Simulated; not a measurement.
# NbGe2N4 monolayer in a perpendicular field

What dipole does a perpendicular field induce in the NbGe2N4 monolayer? A positive field points along +c.

Calculated with an electronic-structure code; plane-wave DFT, LDA, built-in PAW, in the first sound run; inputs show where later runs differ.

## 1. Starting point

The cell holds 7 atoms: 4 N, 2 Ge and 1 Nb. Cell: a = 3.020 Å, b = 3.020 Å, c = 45.826 Å, α = 90.0°, β = 90.0°, γ = 120.0°. Vacuum lies along c.

Structure file:

```xyz
7
Lattice="3.0200 0.0000 0.0000 -1.5100 2.6154 0.0000 0.0000 0.0000 45.8257" Properties=species:S:1:pos:R:3
N     0.0000    0.0000   19.2000
Ge    0.0000    1.7436   19.7878
N     0.0000    1.7436   21.6278
Nb    0.0000    0.0000   22.9128
N     0.0000    1.7436   24.1979
Ge    0.0000    1.7436   26.0379
N     0.0000    0.0000   26.6257
```

## 2. Relaxation

The starting cell is a guess, so the in-plane lattice and the atoms are relaxed first, with the slab cut off from its images along the normal.

Input file input.yaml:

```yaml
crystal:
  lattice:
    - [3.02, 0.0, 0.0]
    - [-1.51, 2.6153967194, 0.0]
    - [0.0, 0.0, 45.8256820729]
  atoms:
    - { symbol: "N", position: [0.0, 0.0, 0.4189790338] }
    - { symbol: Ge, position: [0.3333333333, 0.6666666667, 0.4318051195] }
    - { symbol: "N", position: [0.3333333333, 0.6666666667, 0.471957277] }
    - { symbol: Nb, position: [0.0, 0.0, 0.5], spin: 1.0 }
    - { symbol: "N", position: [0.3333333333, 0.6666666667, 0.528042723] }
    - { symbol: Ge, position: [0.3333333333, 0.6666666667, 0.5681948805] }
    - { symbol: "N", position: [0.0, 0.0, 0.5810209662] }
  periodic: [true, true, false]
magnetization:
  spin_polarized: true
kpoints:
  mp_grid: { grid: [12, 12, 1] }
hamiltonian:
  xc: lda
scf:
  occupations: { method: fermi_dirac, width: 0.05 }
  convergence: { dr2_threshold: 1.0e-09 }
relax:
  f_tol: 0.004
  max_steps: 90
  cell: {}
output:
  write_potential: true
  write_density: true
  volumetric_format: npy
```

The run is started by

```bash
$ dft run input.yaml --threads 4 --pin off --max-ram 6144MiB --backend cpu --events-out ev --progress --plain --runs-dir out
```

Numbers of over 12 decimals in the logs are rounded to 6 here.

The program printed:

```text
Warning: relax.cell: scf.convergence.dr2_threshold = 1e-9 eV is looser than the 2.30525231843e-10 eV advised for a relaxation that steers and ends on the stress (1e-10 eV for each atom of the cell: 7, times the square of relax.cell.stress_2d_tol = 0.05 N/m over 17.4 Å (the atoms' height at the walk's start and 5 Å past either face), 2.869e-2 GPa, over a crystal's default 0.05). What an SCF threshold leaves in a stress goes as its square root, and in the free energy as the threshold itself, and one threshold admits the most on a small cell: [figures from the program's tests cut] Set scf.convergence.dr2_threshold to 2.30525231843e-10 eV or tighter. [rest of the remark cut]
Engine: dft, aarch64-unknown-linux-gnu
Pseudopotentials: kind: paw
Pseudopotential: N, paw, valence charge 5, recommended cutoff 420 eV (normal), N.paw
Pseudopotential: Ge, paw, valence charge 14, recommended cutoff 420 eV (normal), Ge.paw
Pseudopotential: Nb, paw, valence charge 13, recommended cutoff 420 eV (normal), Nb.paw
Functional definition: SPW92
  exchange = slater_x
  correlation = pw_c
Crystal: 7 atoms, lattice volume = 361.954 Å³
Basis set: ecut = 420 eV, 6933 PW (Γ)
Bands: 38, of which v1, the nominal top of the filled ones, is band 31 counted from 1 (30 counted from 0)
Symmetry: 12 space group operations
Space group: P-6m2 (ITA 187), of the structure as read, at distance tolerance 7.1e-5 Å
Magnetic group: BNS 187.209 (UNI 1439), of the structure as read, at distance tolerance 7.1e-5 Å
k-points: 19 of 144 (time reversal used)
Non-local potential: N, projectors of the file, l = 0: 2, l = 1: 2, l = 2: 1
Non-local potential: Ge, projectors of the file, l = 0: 2, l = 1: 2, l = 2: 3, l = 3: 1
Non-local potential: Nb, projectors of the file, l = 0: 3, l = 1: 2, l = 2: 2, l = 3: 1
PAW form: soft (Blöchl's): semilocal exchange-correlation on the pseudo side does not see the compensation charge
PAW frozen core: N, regenerated for the run's functional, and the local potential with it (the file was generated under x = pbe(κ = 0.804, μ = 0.219515), c = pbe(β = 0.066725))
PAW frozen core: Ge, regenerated for the run's functional, and the local potential with it (the file was generated under x = pbe(κ = 0.804, μ = 0.219515), c = pbe(β = 0.066725))
PAW frozen core: Nb, regenerated for the run's functional, and the local potential with it (the file was generated under x = pbe(κ = 0.804, μ = 0.219515), c = pbe(β = 0.066725))
PAW one-centre angular grid: N, 110 points (default); XC on 64 Gauss nodes
PAW one-centre angular grid: Ge, 590 points (default); XC on 64 Gauss nodes
PAW one-centre angular grid: Nb, 590 points (default); XC on 64 Gauss nodes
Initial density: superposition of atomic densities (neutral atoms: chi_scale 0, normalization atom)
Starting moments: Σ|m| = 1 μB on 1 of 7 sites
Initial wavefunctions: pseudopotential atomic-orbital guess
Functional: x = slater, c = lda
SCF iter   1: F=—  HF=-14379.693984 eV  |F-HF|=—  |Δ(HF+E_count)|=         —  Δρ=4.17e-2 (↑4.17e-2 ↓4.11e-2)  dr2=2.93e1  dr2_m=3.84e-2  M=0.836 μB ∫|m|=0.858 μB  β_m=0.30  ethr=3.10e-3  ⟨swp⟩=13.8  Hψ=9816  notcnv=0
Mixer restart at iter 1: flushing history
preconditioner: auto → LDOS  [metal: Δε(μ)=0.069 eV  Ē_g=19.381 eV  σ=0.050 eV  W_gap=0.33  n_scr=28 (ndim 8)  ℏωp=15.0 eV  f_vac=0.760  D(μ)=1.85/eV (n_scr^D=14)]
spin=Collinear: LDOS preconditioning applied to the charge; magnetization (m = ρ↑ − ρ↓) channel mixes plain (no charge-response kernel on spin).
SCF iter   2: F=—  HF=-14373.426312 eV  |F-HF|=—  |Δ(HF+E_count)|=    6.27e0  Δρ=1.77e-2 (↑1.77e-2 ↓1.74e-2)  dr2=5.27e0  dr2_m=1.71e-2  M=0.761 μB ∫|m|=0.796 μB  β_m=0.39  ethr=3.10e-3  ⟨swp⟩=4.8  Hψ=4412  notcnv=0  defer=69
SCF iter   3: F=—  HF=-14372.429850 eV  |F-HF|=—  |Δ(HF+E_count)|=   9.96e-1  Δρ=6.67e-3 (↑6.67e-3 ↓6.41e-3)  dr2=3.96e-1  dr2_m=5.59e-3  M=0.659 μB ∫|m|=0.698 μB  β_m=0.53  ethr=3.10e-3  ⟨swp⟩=3.9  Hψ=3236  notcnv=0  defer=68
SCF iter   4: F=—  HF=-14372.414919 eV  |F-HF|=—  |Δ(HF+E_count)|=   1.49e-2  Δρ=2.05e-3 (↑2.05e-3 ↓1.72e-3)  dr2=3.50e-2  dr2_m=1.81e-3  M=0.583 μB ∫|m|=0.615 μB  β_m=0.62  ethr=6.49e-4  ⟨swp⟩=3.8  Hψ=3162  notcnv=0  defer=64
SCF iter   5: F=—  HF=-14372.425863 eV  |F-HF|=—  |Δ(HF+E_count)|=         —  Δρ=1.55e-3 (↑1.55e-3 ↓1.37e-3)  dr2=2.92e-3  dr2_m=6.31e-3  M=0.432 μB ∫|m|=0.445 μB  β_m=0.62  ethr=5.73e-5  ⟨swp⟩=3.5  Hψ=3487  notcnv=0  defer=64
SCF iter   6: F=—  HF=-14372.426729 eV  |F-HF|=—  |Δ(HF+E_count)|=   8.66e-4  Δρ=1.07e-3 (↑1.07e-3 ↓9.99e-4)  dr2=7.58e-4  dr2_m=3.27e-3  M=0.369 μB ∫|m|=0.378 μB  β_m=0.39  ethr=4.78e-6  ⟨swp⟩=3.9  Hψ=3292  notcnv=0  defer=64
SCF iter   7: F=—  HF=-14372.428105 eV  |F-HF|=—  |Δ(HF+E_count)|=   1.38e-3  Δρ=7.02e-4 (↑7.02e-4 ↓6.99e-4)  dr2=1.73e-4  dr2_m=1.55e-3  M=0.290 μB ∫|m|=0.295 μB  β_m=0.66  ethr=1.24e-6  ⟨swp⟩=2.9  Hψ=3147  notcnv=0  defer=64
SCF iter   8: F=—  HF=-14372.429692 eV  |F-HF|=—  |Δ(HF+E_count)|=   1.59e-3  Δρ=3.48e-4 (↑2.98e-4 ↓3.48e-4)  dr2=1.14e-4  dr2_m=3.12e-4  M=0.141 μB ∫|m|=0.142 μB  β_m=0.83  ethr=2.84e-7  ⟨swp⟩=4.7  Hψ=4160  notcnv=0  defer=64
SCF iter   9: F=—  HF=-14372.430253 eV  |F-HF|=—  |Δ(HF+E_count)|=   5.61e-4  Δρ=1.46e-4 (↑1.27e-4 ↓1.46e-4)  dr2=7.55e-5  dr2_m=3.70e-5  M=0.043 μB ∫|m|=0.043 μB  β_m=0.91  ethr=1.86e-7  ⟨swp⟩=3.7  Hψ=3211  notcnv=0  defer=64
SCF iter  10: F=—  HF=-14372.430367 eV  |F-HF|=—  |Δ(HF+E_count)|=   1.14e-4  Δρ=4.49e-5 (↑4.49e-5 ↓4.17e-5)  dr2=1.75e-5  dr2_m=2.08e-7  M=-0.002 μB ∫|m|=0.003 μB  β_m=0.89  ethr=1.24e-7  ⟨swp⟩=3.5  Hψ=3370  notcnv=0  defer=65
SCF iter  11: F=—  HF=-14372.430399 eV  |F-HF|=—  |Δ(HF+E_count)|=   3.16e-5  Δρ=1.35e-5 (↑1.13e-5 ↓1.35e-5)  dr2=2.62e-6  dr2_m=1.31e-7  M=0.001 μB ∫|m|=0.001 μB  β_m=0.83  ethr=2.87e-8  ⟨swp⟩=3.4  Hψ=3347  notcnv=0  defer=64
SCF iter  12: F=—  HF=-14372.430400 eV  |F-HF|=—  |Δ(HF+E_count)|=   1.85e-6  Δρ=7.56e-6 (↑6.67e-6 ↓7.56e-6)  dr2=2.35e-7  dr2_m=1.18e-7  M=0.001 μB ∫|m|=0.002 μB  β_m=0.85  ethr=4.29e-9  ⟨swp⟩=3.2  Hψ=3064  notcnv=0  defer=64
SCF iter  13: F=—  HF=-14372.430401 eV  |F-HF|=—  |Δ(HF+E_count)|=   9.17e-7  Δρ=2.48e-6 (↑2.48e-6 ↓2.05e-6)  dr2=2.57e-8  dr2_m=9.58e-9  M=-0.001 μB ∫|m|=0.001 μB  β_m=0.79  ethr=3.86e-10  ⟨swp⟩=3.9  Hψ=3603  notcnv=0  defer=65
SCF iter  14: F=—  HF=-14372.430401 eV  |F-HF|=—  |Δ(HF+E_count)|=   1.38e-7  Δρ=7.91e-7 (↑7.91e-7 ↓7.86e-7)  dr2=3.56e-9  dr2_m=9.91e-10  M=-0.000 μB ∫|m|=0.000 μB  β_m=0.78  ethr=4.22e-11  ⟨swp⟩=3.6  Hψ=3366  notcnv=0  defer=64
[...]
relax step   4: F+E_penalty+E_count = -14372.56152588 eV  Δ(F+E_penalty+E_count) = -9.169e-4 eV  max|allowed force component| = 8.629e-2 eV/Å  Δτ_max = 0.0034 Å  P = -0.018 N/m  Ω = 363.459 Å³  energy of the carried Pulay correction = -1.271e-3 eV  fix = [c, alpha, beta]  reactions: c -0.000 N/m  (10 SCF iters, accepted)
[...]
relax step   5: F+E_penalty+E_count = -14372.56179499 eV  Δ(F+E_penalty+E_count) = -2.691e-4 eV  max|allowed force component| = 3.300e-3 eV/Å  Δτ_max = 0.0029 Å  P = +0.012 N/m  Ω = 363.492 Å³  energy of the carried Pulay correction = -1.299e-3 eV  fix = [c, alpha, beta]  reactions: c +0.000 N/m  (9 SCF iters, accepted)
Initial wavefunctions: pseudopotential atomic-orbital guess (no wavefunctions were taken with the density)
iter 1 solved again at ethr=1.41e-7 eV; its pass at ethr=3.10e-3 eV (dr2=8.58e-5 eV) is discarded
SCF iter   1: F=—  HF=-14372.559872 eV  |F-HF|=—  |Δ(HF+E_count)|=         —  Δρ=6.54e-5 (↑6.54e-5 ↓6.54e-5)  dr2=1.45e-6  dr2_m=1.02e-10  M=-0.233 μB ∫|m|=0.234 μB  β_m=0.65  ethr=1.41e-7  ⟨swp⟩=7.2  Hψ=17748  notcnv=0
preconditioner: auto → LDOS  [metal: Δε(μ)=0.035 eV  Ē_g=18.249 eV  σ=0.050 eV  W_gap=0.17  n_scr=28 (ndim 8)  ℏωp=14.2 eV  f_vac=0.770  D(μ)=3.43/eV (n_scr^D=18)]
spin=Collinear: LDOS preconditioning applied to the charge; magnetization (m = ρ↑ − ρ↓) channel mixes plain (no charge-response kernel on spin).
SCF iter   2: F=—  HF=-14372.562319 eV  |F-HF|=—  |Δ(HF+E_count)|=   2.45e-3  Δρ=2.29e-5 (↑2.29e-5 ↓2.29e-5)  dr2=2.34e-7  dr2_m=9.30e-11  M=-0.232 μB ∫|m|=0.234 μB  β_m=0.59  ethr=2.38e-9  ⟨swp⟩=4.4  Hψ=3681  notcnv=0
SCF iter   3: F=—  HF=-14372.563027 eV  |F-HF|=—  |Δ(HF+E_count)|=   7.09e-4  Δρ=5.06e-6 (↑5.05e-6 ↓5.06e-6)  dr2=2.78e-8  dr2_m=7.01e-11  M=-0.232 μB ∫|m|=0.234 μB  β_m=0.57  ethr=3.83e-10  ⟨swp⟩=4.6  Hψ=3683  notcnv=0
SCF iter   4: F=—  HF=-14372.563140 eV  |F-HF|=—  |Δ(HF+E_count)|=   1.13e-4  Δρ=4.41e-7 (↑4.26e-7 ↓4.41e-7)  dr2=1.54e-9  dr2_m=5.18e-11  M=-0.232 μB ∫|m|=0.234 μB  β_m=0.66  ethr=4.56e-11  ⟨swp⟩=3.7  Hψ=3089  notcnv=0  defer=1
iter 5 met the thresholds in force, and the SCF goes on: an eigenvalue changes by 0.08 meV, over its tolerance of 0.05 meV (output.eigenvalues, Limitations)
SCF iter   5: F=-14372.563144 eV  HF=-14372.563144 eV  |F-HF|=4.69e-8  |Δ(HF+E_count)|=   3.73e-6  Δρ=9.78e-8 (↑9.78e-8 ↓9.43e-8)  dr2=1.10e-10  dr2_m=9.17e-12  M=-0.232 μB ∫|m|=0.234 μB  β_m=0.70  ethr=1.64e-12  ⟨swp⟩=15.9  Hψ=13766  notcnv=0
SCF iter   6: F=-14372.563144 eV  HF=-14372.563144 eV  |F-HF|=5.64e-11  |Δ(HF+E_count)|=   4.66e-8  Δρ=5.09e-8 (↑5.09e-8 ↓4.15e-8)  dr2=5.63e-12  dr2_m=5.66e-12  M=-0.232 μB ∫|m|=0.234 μB  ethr=1.00e-12  ⟨swp⟩=8.5  Hψ=8904  notcnv=0
SCF 6 converged in 6 iterations: F = -14372.563144 eV  dr2 = 5.63e-12
relax step   6: F+E_penalty+E_count = -14372.56314381 eV  Δ(F+E_penalty+E_count) = -1.349e-3 eV  max|allowed force component| = 3.437e-3 eV/Å  Δτ_max = 0.0000 Å  P = +0.041 N/m  Ω = 363.492 Å³  fix = [c, alpha, beta]  reactions: c +0.000 N/m  stress off target by 4.10e-2 N/m on what of the cell is left free  SCF on the basis re-selected at this cell (its energy is not comparable with the rows above)  (6 SCF iters)
basis re-selected at this cell: Δ(F+E_penalty+E_count) = -1.349e-3 eV, ΔP = +0.029 N/m vs the last step (what re-selecting the basis moved, of the pressure what is left beyond the Pulay correction that the steps carried, after the strain that the cell walked since its last selection, with what the two solves' SCF thresholds leave and, on support functions, any second-order correction that the steps lacked; it is no m [...]
WARN: The output density's exchange-correlation potential varies sharply where the density is thin. Do not read a vacuum level from v_tot or v_xc, or from such a field of the output density. On a cell that repeats whose density bears no net charge and no dipole along the vacuum's axis use v_es (v_loc + v_h of the components); under efield.dipole_correction with no amplitude use v_es + v_field, which holds any externa [...]
SCF converged after 6 iterations
an eigenvalue changed by more than its tolerance at an iteration that met the thresholds in force, so the SCF went on 1 time: the last check found none over its tolerance
Magnetization: -0.2325 μB (30.3838 up, 30.6162 down)
Absolute magnetization: 0.2342 μB (∫|ρ↑−ρ↓|, with the PAW one-centre terms)
Spin contamination: 0.0002 ħ² per cell (⟨S²⟩ above its minimum at these occupations)
Per-site moments (μB) at R_I (Å): [(-0.00225839, 0.760159), (-0.000943224, 0.760159), (-0.00271356, 0.765144), (-0.093560, 0.876103), (-0.00271356, 0.765144), (-0.000943224, 0.760159), (-0.00225839, 0.760159)]
Free energy (F): -14372.563144 eV
Harris-Foulkes:  -14372.563144 eV  (|F-HF|=5.64e-11)
Internal energy: -14372.536000 eV  (E = F + TS)
E sigma→0 (E₀):  -14372.549572 eV
Entropy (-TS):   -0.027144 eV (-3.878 meV/atom)
Fermi energy:    -6.016500 eV
--- Per-component energies (eV) ---
  E_band       = -1400.503463
  E_kinetic    = 1146.531718
  E_local      = -363604.098884  (includes V_loc(G=0)·N_el)
  E_nonlocal   = 1163.617280
  E_hartree    = 180690.467139
  E_xc         = -563.239028
  E_vxc        = -647.997502  (∫ρ·V_xc dr)
  E_paw        = -7328.545366  (= ΣΔE_a)
  E_vpaw       = -839.491266  (= ΣTr[D̂ρ^β])
  E_aug_tail   = 0.000895  (compensation charges beyond the density's cutoff)
  E_ewald      = 174118.167723
  E_core_change = 4.562523  (= ΣΔE_core)
  E_smearing   = -0.027144  (= −TS)
  E_closure    = -0.000000  (closes the sum)
  Σ components = -14372.563144   (vs F -14372.563144, Δ=0.00e0)
--- Forces (eV/Å), atoms counted from 1 ---
  atom   1  N      0.00000000    -0.00000000    -0.00315836
  atom   2  Ge    -0.00000000     0.00000000     0.00343711
  atom   3  N      0.00000000    -0.00000000    -0.00010807
  atom   4  Nb     0.00000000    -0.00000000    -0.00000000
  atom   5  N      0.00000000    -0.00000000     0.00010807
  atom   6  Ge    -0.00000000     0.00000000    -0.00343711
  atom   7  N      0.00000000    -0.00000000     0.00315836
  max |Σ_I F_I| component: 1.36e-15 eV/Å
--- 2D stress c σ (N/m, compression-positive) ---
        0.040961       0.000000       0.000000
        0.000000       0.040961      -0.000000
        0.000000      -0.000000       0.000000
  P = ½ c Tr σ = 0.0410 N/m
--- Band table (eV; the first three rows and the last of 38) ---
  k-point 0 ↑: bands = [... 27 lower, -8.0578, -8.0578, -7.5484, -5.3806, -3.7291, -3.2358, -2.0816, -2.0816, ... 3 higher]
  k-point 1 ↑: bands = [... 27 lower, -8.2462, -8.1779, -7.3725, -5.1742, -3.4444, -3.4251, -2.0919, -1.9646, ... 3 higher]
  k-point 2 ↑: bands = [... 27 lower, -8.4830, -8.4735, -7.3884, -5.3445, -3.3874, -3.0111, -2.1081, -1.6106, ... 3 higher]
  k-point 18 ↓: bands = [... 27 lower, -9.3326, -7.9143, -7.2668, -5.6561, -3.6143, -1.6424, -1.5053, -0.6273, ... 3 higher]
  the weakly bound empty levels are not read free of the cell's end (no_gap_told)
--- Relaxed structure (5 steps of the walk, 5 accepted, 1 SCFs on fresh bases) ---
  F+E_penalty+E_count = -14372.56314381 eV   max|allowed force component| = 3.437e-3 eV/Å   (the final SCF, on the basis selected at the relaxed cell)
  cell:  # Å, volume = 363.4923 Å³
    - [3.026410, 0, 0]
    - [-1.513205, 2.620948, 0]
    - [0, 0, 45.8256820729]
  atoms:
    - { symbol: N, position: [1.0803345681013007e-17, -5.08976694370746e-17, 0.420397] }
    - { symbol: Ge, position: [0.333333, 0.666667, 0.433175] }
    - { symbol: N, position: [0.333333, 0.666667, 0.473652] }
    - { symbol: Nb, position: [1.0573552618554984e-17, -5.1357255561990634e-17, 0.500000] }
    - { symbol: N, position: [0.333333, 0.666667, 0.526348] }
    - { symbol: Ge, position: [0.333333, 0.666667, 0.566825] }
    - { symbol: N, position: [1.0343759556096983e-17, -5.181684168690665e-17, 0.579603] }
```

Wall time 2.1 min (4 threads of Arm Neoverse V1, shared host); peak memory 0.92 GiB; 8.3 min of CPU time.

Step by step:

| step | energy less that of the first step (eV) | largest force component (eV/Å) | volume (Å³) |
| --- | --- | --- | --- |
| 1 | 0.0000 | 1.7686 | 361.95 |
| 2 | -0.0725 | 0.7323 | 366.63 |
| 3 | -0.1302 | 0.2079 | 363.53 |
| 4 | -0.1311 | 0.0863 | 363.46 |
| 5 | -0.1314 | 0.0033 | 363.49 |
| 6* | -0.1327 | 0.0034 | 363.49 |

Relaxation steps marked * repeat the geometry before them on a plane-wave basis chosen anew for their cell, so energy and pressure can jump there.

The run keeps the 12 symmetry operations that it works with, so distortions that break them were not tested.

| cell as run | before | after | change |
| --- | --- | --- | --- |
| a (Å) | 3.020 | 3.026 | +0.2 % |
| b (Å) | 3.020 | 3.026 | +0.2 % |

The atoms that moved most (Å, along periodic axes as changes of fractional coordinates times the final cell, across vacuum about the mean position):

| atom | dx | dy | dz | length |
| --- | --- | --- | --- | --- |
| N5 | 0.000 | 0.000 | -0.078 | 0.078 |
| N3 | 0.000 | 0.000 | 0.078 | 0.078 |
| N7 | 0.000 | 0.000 | -0.065 | 0.065 |
| N1 | 0.000 | 0.000 | 0.065 | 0.065 |
| Ge6 | 0.000 | 0.000 | -0.063 | 0.063 |
| Ge2 | 0.000 | 0.000 | 0.063 | 0.063 |

The relaxed structure:

```xyz
7
Lattice="3.0264 0.0000 0.0000 -1.5132 2.6209 0.0000 0.0000 0.0000 45.8257" Properties=species:S:1:pos:R:3
N     0.0000    0.0000   19.2650
Ge    0.0000    1.7473   19.8505
N     0.0000    1.7473   21.7054
Nb    0.0000    0.0000   22.9128
N     0.0000    1.7473   24.1203
Ge    0.0000    1.7473   25.9751
N     0.0000    0.0000   26.5607
```

Numbers from this step:

| Quantity | Value |
| --- | --- |
| energy at zero smearing | -14372.5496 eV |
| total moment | -0.2325 μB |
| site moments | -0.002258, -9.43e-4, -0.002714, -0.09356, -0.002714, -9.43e-4, -0.002258 μB |

The lattice constant a goes from 3.020 to 3.026 Å.

(Continued in part 2 of 4.)

[Logs are printed without paths, hosts, clocks, repeated set-up lines and the standing remarks that a program may print on its own settings, such as how far it seeks lower states.]

[Hosts, paths, dates, database ids (printed as entryN), source tags and the programs' standing remarks are cut or masked in the printed files.]

[Maps of the electrostatic potential energy from the program leave out the sawtooth potential of an applied field or a dipole correction, so their vacuum need not be flat; planar profiles and work functions include it.]
